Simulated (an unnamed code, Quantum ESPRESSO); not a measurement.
# SrBe (Pm-3m): from the cell to the phonon bands, part 2 of 4

Aim: the phonon dispersion of SrBe (Pm-3m), checked by a second program.

Quantum ESPRESSO 7.5; DFT LDA, scalar-relativistic, plane waves, PseudoDojo norm-conserving pseudopotentials.

So far. Step 2 (A first look): No gap opens on this mesh, so smearing is kept; the start stands at -1.1 GPa. Step 4 (Self-consistent run for the response): The cell stands at -0.005 GPa, close enough for phonons. The relaxed cell has a = 3.649 Å (conventional setting).

The structure was built from a prototype and need not be the compound's stable phase.

## 7. Phonons on a q mesh

Linear response treats each wavevector in the unit cell, with no supercell; the 2×2×2 mesh fixes the range of the force constants to be had. The change of the potential is kept for the electron-phonon matrix elements.

The input, ph.in:

```
phonons
&INPUTPH
  prefix          = 'x'
  outdir          = './tmp'
  fildyn          = 'x.dyn'
  tr2_ph          = 1.0d-18
  alpha_mix(1)    = 0.4
  nmix_ph         = 8
  ldisp           = .true.
  nq1             = 2
  nq2             = 2
  nq3             = 2
  electron_phonon = 'interpolated'
  fildvscf        = 'dvscf'
  el_ph_sigma     = 0.005
  el_ph_nsigma    = 10
/
```

On the command line:

```sh
$ OMP_NUM_THREADS=1 mpirun -n 4 ph.x -nk 4 -in ph.in > ph.out
```

What it wrote:

```text
[banners, grids, parts of the stress and lines that vanish by symmetry left out]
[banner, memory and clock lines left out]
Program PHONON v.7.5

     ./tmp/x.save/

     IMPORTANT: XC functional enforced from input :
     Exchange-correlation= PW
                           (   1   4   0   0   0   0   0)
     Any further DFT definition will be discarded
     Please, verify this is what you really want

     G-vector sticks info

     Reading collected, re-writing distributed wavefunctions in ./tmp/

     Dynamical matrices for ( 2, 2, 2)  uniform grid of q-points
     (   4 q-points):
       N         xq(1)         xq(2)         xq(3)
       1   0.000000000   0.000000000   0.000000000
       2   0.000000000   0.000000000  -0.500000000
       3   0.000000000  -0.500000000  -0.500000000
       4  -0.500000000  -0.500000000  -0.500000000

     Number and degeneracy of irreps per q-point
       N         xq(1)         xq(2)         xq(3)   N irreps
       1   0.000000000   0.000000000   0.000000000       2
        3   3
       2   0.000000000   0.000000000  -0.500000000       4
[...]
3   0.000000000  -0.500000000  -0.500000000       4
[...]
4  -0.500000000  -0.500000000  -0.500000000       2
        3   3

     Saving dvscf to file. Distribute only q points, not irreducible representations.

     Calculation of q =    0.0000000   0.0000000   0.0000000

     phonons

     bravais-lattice index     =            1
     lattice parameter (alat)  =       6.8958  a.u.
     unit-cell volume          =     327.9091 (a.u.)^3
     number of atoms/cell      =            2
     number of atomic types    =            2
     kinetic-energy cut-off    =      88.0000  Ry
     charge density cut-off    =     352.0000  Ry
     convergence threshold     =      1.0E-18
     beta                      =       0.4000
     number of iterations used =            8
     Exchange-correlation= PW
                           (   1   4   0   0   0   0   0)

     celldm(1)=    6.89580  celldm(2)=    0.00000  celldm(3)=    0.00000
     celldm(4)=    0.00000  celldm(5)=    0.00000  celldm(6)=    0.00000

     crystal axes: (cart. coord. in units of alat)
               a(1) = (  1.0000  0.0000  0.0000 )
               a(2) = (  0.0000  1.0000  0.0000 )
               a(3) = (  0.0000  0.0000  1.0000 )

     reciprocal axes: (cart. coord. in units 2 pi/alat)
               b(1) = (  1.0000  0.0000  0.0000 )
               b(2) = (  0.0000  1.0000  0.0000 )
               b(3) = (  0.0000  0.0000  1.0000 )

     Atoms inside the unit cell:

     Cartesian axes

     site n.  atom      mass           positions (alat units)
        1  Sr     87.6200   tau(    1) = (    0.50000    0.50000    0.50000  )
        2  Be      9.0122   tau(    2) = (    0.00000    0.00000    0.00000  )

     Computing dynamical matrix for
                    q = (   0.0000000   0.0000000   0.0000000 )

     49 Sym.Ops. (with q -> -q+G )

     G cutoff =  423.9864  (  36377 G-vectors)     FFT grid: ( 45, 45, 45)

     number of k points=    56  Methfessel-Paxton smearing, width (Ry)=  0.0200

     PseudoPot. # 1 for Sr read from file:
     ./pseudo/Sr.upf
     Pseudo is Norm-conserving + core correction, Zval = 10.0

     PseudoPot. # 2 for Be read from file:
     ./pseudo/Be.upf
     Pseudo is Norm-conserving, Zval =  4.0

     Mode symmetry, O_h (m-3m)  point group:

     Atomic displacements:
     There are    2 irreducible representations

     Representation     1      3 modes -  To be done

     Representation     2      3 modes -  To be done

     Alpha used in Ewald sum =   2.8000

     Representation #   1 modes #   1   2   3

     Self-consistent Calculation
      iter #   1   av.it.:   5.4
      thresh= 1.000E-02 alpha_mix =  0.400 |ddv_scf|^2 =  1.752E-07
      iter #   2   av.it.:  11.8
      thresh= 4.186E-05 alpha_mix =  0.400 |ddv_scf|^2 =  1.747E-08
      iter #   3   av.it.:  12.2
      thresh= 1.322E-05 alpha_mix =  0.400 |ddv_scf|^2 =  1.549E-09
      iter #   4   av.it.:  12.8
      thresh= 3.935E-06 alpha_mix =  0.400 |ddv_scf|^2 =  6.055E-11
[...]
End of self-consistent calculation

     Convergence has been achieved

     Representation #   2 modes #   4   5   6

     Self-consistent Calculation
[...]
End of self-consistent calculation

     Convergence has been achieved

     Number of q in the star =    1
     List of q in the star:
[...]
Diagonalizing the dynamical matrix

     q = (    0.000000000   0.000000000   0.000000000 )

 **************************************************************************
     freq (    1) =      -0.001243 [THz] =      -0.041472 [cm-1]
     freq (    2) =      -0.001243 [THz] =      -0.041472 [cm-1]
     freq (    3) =      -0.001243 [THz] =      -0.041472 [cm-1]
     freq (    4) =       9.075725 [THz] =     302.733615 [cm-1]
     freq (    5) =       9.075725 [THz] =     302.733615 [cm-1]
     freq (    6) =       9.075725 [THz] =     302.733615 [cm-1]
 **************************************************************************

     Mode symmetry, O_h (m-3m)  point group:

     freq (   1-   3) =         -0.0  [cm-1]   --> T_1u G_15  G_4- I
     freq (   4-   6) =        302.7  [cm-1]   --> T_1u G_15  G_4- I
     Electron-phonon interaction  ...

     [... narrower broadenings left out ...]
     Gaussian Broadening:   0.020 Ry, ngauss=   0
     DOS =  9.030519 states/spin/Ry/Unit Cell at Ef=  6.771153 eV
     lambda(    1)=  0.0000   gamma=    0.07 GHz
     lambda(    2)=  0.0000   gamma=    0.07 GHz
     lambda(    3)=  0.0000   gamma=    0.07 GHz
     lambda(    4)=  0.0052   gamma=    3.69 GHz
     lambda(    5)=  0.0052   gamma=    3.69 GHz
     lambda(    6)=  0.0052   gamma=    3.69 GHz
     [... wider broadenings left out ...]

     Number of q in the star =    1
     List of q in the star:
[...]
Calculation of q =    0.0000000   0.0000000  -0.5000000
     [... set-up and bands at k+q left out ...]

     Mode symmetry, D_4h(4/mmm) point group:

     Atomic displacements:
     There are    4 irreducible representations

     Representation     1      1 modes -  To be done

     Representation     2      2 modes -  To be done

[...]
Message from routine init_vloc:
     Interpolation table for Vloc re-allocated

     Alpha used in Ewald sum =   2.8000

     Representation #   1 mode #   1

     Self-consistent Calculation

[...]
[... iterations left out ...]
[...]
End of self-consistent calculation

     Convergence has been achieved

     Representation #   2 modes #   2   3

     Self-consistent Calculation

[...]
[... iterations left out ...]
[...]
End of self-consistent calculation

     Convergence has been achieved

     Representation #   3 mode #   4

[...]
[... iterations left out ...]
[...]
Convergence has been achieved

     Representation #   4 modes #   5   6

[...]
[... iterations left out ...]
[...]
Convergence has been achieved

     Number of q in the star =    3
     List of q in the star:
[...]
Diagonalizing the dynamical matrix

     q = (    0.000000000   0.000000000  -0.500000000 )

 **************************************************************************
     freq (    1) =       2.781830 [THz] =      92.791876 [cm-1]
     freq (    2) =       2.781830 [THz] =      92.791876 [cm-1]
     freq (    3) =       3.763897 [THz] =     125.550094 [cm-1]
     freq (    4) =       4.739917 [THz] =     158.106605 [cm-1]
     freq (    5) =       9.066637 [THz] =     302.430461 [cm-1]
     freq (    6) =       9.066637 [THz] =     302.430461 [cm-1]
 **************************************************************************

     Mode symmetry, D_4h(4/mmm) point group:

     freq (   1-   2) =         92.8  [cm-1]   --> E_g  X_5  M_5
     freq (   3-   3) =        125.6  [cm-1]   --> A_1g X_1  M_1
     freq (   4-   4) =        158.1  [cm-1]   --> A_2u X_4' M_4'
     freq (   5-   6) =        302.4  [cm-1]   --> E_u  X_5' M_5'
     Electron-phonon interaction  ...

     [... narrower broadenings left out ...]
     Gaussian Broadening:   0.020 Ry, ngauss=   0
     DOS =  9.030519 states/spin/Ry/Unit Cell at Ef=  6.771153 eV
     lambda(    1)=  0.0394   gamma=    2.63 GHz
     lambda(    2)=  0.0394   gamma=    2.63 GHz
     lambda(    3)=  0.0959   gamma=   11.72 GHz
     lambda(    4)=  0.4613   gamma=   89.36 GHz
     lambda(    5)=  0.0116   gamma=    8.20 GHz
     lambda(    6)=  0.0116   gamma=    8.19 GHz
     [... wider broadenings left out ...]

     Number of q in the star =    3
     List of q in the star:
[...]
Calculation of q =    0.0000000  -0.5000000  -0.5000000
     [... set-up and bands at k+q left out ...]

     Mode symmetry, D_4h(4/mmm) point group:

     Atomic displacements:
     There are    4 irreducible representations

[...]
Alpha used in Ewald sum =   2.8000

     Representation #   1 mode #   1

[...]
Convergence has been achieved

     Representation #   2 mode #   2

[...]
Convergence has been achieved

     Representation #   3 modes #   3   4

[...]
Convergence has been achieved

     Representation #   4 modes #   5   6

[...]
Convergence has been achieved

     Number of q in the star =    3
     List of q in the star:
[...]
Diagonalizing the dynamical matrix

     q = (    0.000000000  -0.500000000  -0.500000000 )

 **************************************************************************
     freq (    1) =      -0.452107 [THz] =     -15.080675 [cm-1]
     freq (    2) =      -0.452107 [THz] =     -15.080675 [cm-1]
     freq (    3) =       2.502761 [THz] =      83.483105 [cm-1]
     freq (    4) =       5.269523 [THz] =     175.772358 [cm-1]
     freq (    5) =       5.269523 [THz] =     175.772358 [cm-1]
     freq (    6) =       9.414995 [THz] =     314.050427 [cm-1]
 **************************************************************************

     Mode symmetry, D_4h(4/mmm) point group:

     freq (   1-   2) =        -15.1  [cm-1]   --> E_u  X_5' M_5'
     freq (   3-   3) =         83.5  [cm-1]   --> B_1u X_2' M_2'
     freq (   4-   5) =        175.8  [cm-1]   --> E_u  X_5' M_5'
     freq (   6-   6) =        314.1  [cm-1]   --> A_2u X_4' M_4'
     Electron-phonon interaction  ...

     [... narrower broadenings left out ...]
     Gaussian Broadening:   0.020 Ry, ngauss=   0
     DOS =  9.030519 states/spin/Ry/Unit Cell at Ef=  6.771153 eV
     lambda(    1)=  0.0000   gamma=   22.02 GHz
     lambda(    2)=  0.0000   gamma=   22.14 GHz
     lambda(    3)=  0.0069   gamma=    0.37 GHz
     lambda(    4)=  0.2643   gamma=   63.28 GHz
     lambda(    5)=  0.2648   gamma=   63.41 GHz
     lambda(    6)=  0.0145   gamma=   11.10 GHz
     [... wider broadenings left out ...]

     Number of q in the star =    3
     List of q in the star:
[...]
Calculation of q =   -0.5000000  -0.5000000  -0.5000000
     [... set-up and bands at k+q left out ...]

     Mode symmetry, O_h (m-3m)  point group:

     Atomic displacements:
     There are    2 irreducible representations

     Representation     1      3 modes -  To be done

     Representation     2      3 modes -  To be done

     Alpha used in Ewald sum =   2.8000

     Representation #   1 modes #   1   2   3

     Self-consistent Calculation

[...]
[... iterations left out ...]
[...]
End of self-consistent calculation

     Convergence has been achieved

     Representation #   2 modes #   4   5   6

     Self-consistent Calculation

      iter #   1   av.it.:   5.3
      thresh= 1.000E-02 alpha_mix =  0.400 |ddv_scf|^2 =  4.066E-07

      [... iterations left out ...]
      iter #   9   av.it.:  13.5
      thresh= 2.148E-10 alpha_mix =  0.400 |ddv_scf|^2 =  7.164E-21

     End of self-consistent calculation

     Convergence has been achieved

     Number of q in the star =    1
     List of q in the star:
          1  -0.500000000  -0.500000000  -0.500000000

     Diagonalizing the dynamical matrix

     q = (   -0.500000000  -0.500000000  -0.500000000 )

 **************************************************************************
     freq (    1) =       3.826289 [THz] =     127.631260 [cm-1]
     freq (    2) =       3.826289 [THz] =     127.631260 [cm-1]
     freq (    3) =       3.826289 [THz] =     127.631260 [cm-1]
     freq (    4) =       4.116511 [THz] =     137.312022 [cm-1]
     freq (    5) =       4.116511 [THz] =     137.312022 [cm-1]
     freq (    6) =       4.116511 [THz] =     137.312022 [cm-1]
 **************************************************************************

     Mode symmetry, O_h (m-3m)  point group:

     freq (   1-   3) =        127.6  [cm-1]   --> T_1u G_15  G_4-
     freq (   4-   6) =        137.3  [cm-1]   --> T_2g G_25' G_5+
     Electron-phonon interaction  ...

     [... narrower broadenings left out ...]
     Gaussian Broadening:   0.020 Ry, ngauss=   0
     DOS =  9.030519 states/spin/Ry/Unit Cell at Ef=  6.771153 eV
     lambda(    1)=  0.6952   gamma=   87.77 GHz
     lambda(    2)=  0.6905   gamma=   87.18 GHz
     lambda(    3)=  0.6979   gamma=   88.12 GHz
     lambda(    4)=  0.0195   gamma=    2.86 GHz
     lambda(    5)=  0.0194   gamma=    2.83 GHz
     lambda(    6)=  0.0193   gamma=    2.82 GHz
     [... wider broadenings left out ...]

     Number of q in the star =    1
     List of q in the star:
          1  -0.500000000  -0.500000000  -0.500000000


[key lines of the parts left out:]
the Fermi energy is     6.7278 ev
```

Numbers from this step:

- largest acoustic frequency at the zone centre before the sum rule: -0.04 cm⁻¹
- highest optical zone-centre mode (no LO-TO term): 302.7 cm⁻¹
- lowest optical zone-centre mode: 302.7 cm⁻¹
- lowest mode on the q mesh (acoustic ones at the zone centre apart): -15.08 cm⁻¹

Frequencies (cm⁻¹) at each irreducible wavevector; negative means imaginary. Frequencies by wavevector:

```
 q (fractions)  star  mode 1  mode 2  mode 3  mode 4  mode 5  mode 6
         0 0 0     1   -0.04   -0.04   -0.04   302.7   302.7   302.7
      0 0 -0.5     3   92.79   92.79   125.5   158.1   302.4   302.4
   0 -0.5 -0.5     3  -15.08  -15.08   83.48   175.8   175.8   314.1
-0.5 -0.5 -0.5     1   127.6   127.6   127.6   137.3   137.3   137.3
```

Couplings of single modes at a Gaussian broadening of 0.02 Ry, as ph.x prints them; it sets λ to zero for modes under 20 cm⁻¹. Mode couplings:

```
 q (fractions)  mode  frequency (cm⁻¹)       λ  linewidth γ (GHz)
      0 0 -0.5     1             92.79  0.0394               2.63
      0 0 -0.5     2             92.79  0.0394               2.63
      0 0 -0.5     3             125.5  0.0959              11.72
      0 0 -0.5     4             158.1  0.4613              89.36
      0 0 -0.5     5             302.4  0.0116                8.2
      0 0 -0.5     6             302.4  0.0116               8.19
   0 -0.5 -0.5     3             83.48  0.0069               0.37
   0 -0.5 -0.5     4             175.8  0.2643              63.28
   0 -0.5 -0.5     5             175.8  0.2648              63.41
   0 -0.5 -0.5     6             314.1  0.0145               11.1
-0.5 -0.5 -0.5     1             127.6  0.6952              87.77
-0.5 -0.5 -0.5     2             127.6  0.6905              87.18
-0.5 -0.5 -0.5     3             127.6  0.6979              88.12
-0.5 -0.5 -0.5     4             137.3  0.0195               2.86
-0.5 -0.5 -0.5     5             137.3  0.0194               2.83
-0.5 -0.5 -0.5     6             137.3  0.0193               2.82
```

Optical modes; normalised displacements of the dynamical-matrix file. The modes at Γ (shares of kinetic energy by element, %):

```
mode  frequency (cm⁻¹)  symmetry  Sr %  Be %
   1             302.7       T1u     9    91
   2             302.7       T1u     9    91
   3             302.7       T1u     9    91
```

Displacements in mode 2 (302.7 cm⁻¹), the largest set to 1:
```
Sr1  0.00  0.00 -0.10
Be2  0.00  0.00  1.00
```

The acoustic modes at Γ come out as far as 0.0 cm⁻¹ from zero, where they should vanish, a small numerical error.

## 8. Force constants in real space

The dynamical matrices of the mesh are Fourier-transformed to force constants in real space.

The input, q2r.in:

```
&INPUT
  fildyn = 'x.dyn'
  zasr   = 'crystal'
  flfrc  = 'x.fc'
  la2F   = .true.
/
```

On the command line:

```sh
$ q2r.x < q2r.in > q2r.out
```

What it wrote:

```text
[banners, grids, parts of the stress and lines that vanish by symmetry left out]
[banner, memory and clock lines left out]
Program Q2R v.7.5

  reading grid info from file x.dyn0

  reading force constants from file x.dyn1
  Dielectric Tensor not found
  nqs=            1
 q=   0.00000000  0.00000000  0.00000000
  reading force constants from file x.dyn2
  nqs=            3
 q=   0.00000000  0.00000000 -0.50000000
[...]
reading force constants from file x.dyn3
  nqs=            3
[...]
q=  -0.50000000  0.00000000 -0.50000000
  reading force constants from file x.dyn4
  nqs=            1
 q=  -0.50000000 -0.50000000 -0.50000000

      q-space grid ok, #points =    8

      fft-check success (sum of imaginary terms < 10^-12)

   Preparing gamma for a2F

 Broadening =      0.005
      q-space grid ok, #points =    8

      fft-check success (sum of imaginary terms < 10^-12)

 Broadening =      0.010
[...]
Broadening =      0.045
      q-space grid ok, #points =    8

      fft-check success (sum of imaginary terms < 10^-12)

 Broadening =      0.050
      q-space grid ok, #points =    8

      fft-check success (sum of imaginary terms < 10^-12)
```

[end of part 2 of 4]

[Host names and launcher messages were left out of these logs when they were recorded.]

[Logs are printed without paths, hosts, clocks, repeated set-up lines and the standing remarks that a program may print on its own settings, such as how far it seeks lower states.]

[Hosts, paths, dates, database ids (printed as entryN), source tags and the programs' standing remarks are cut or masked in the printed files.]
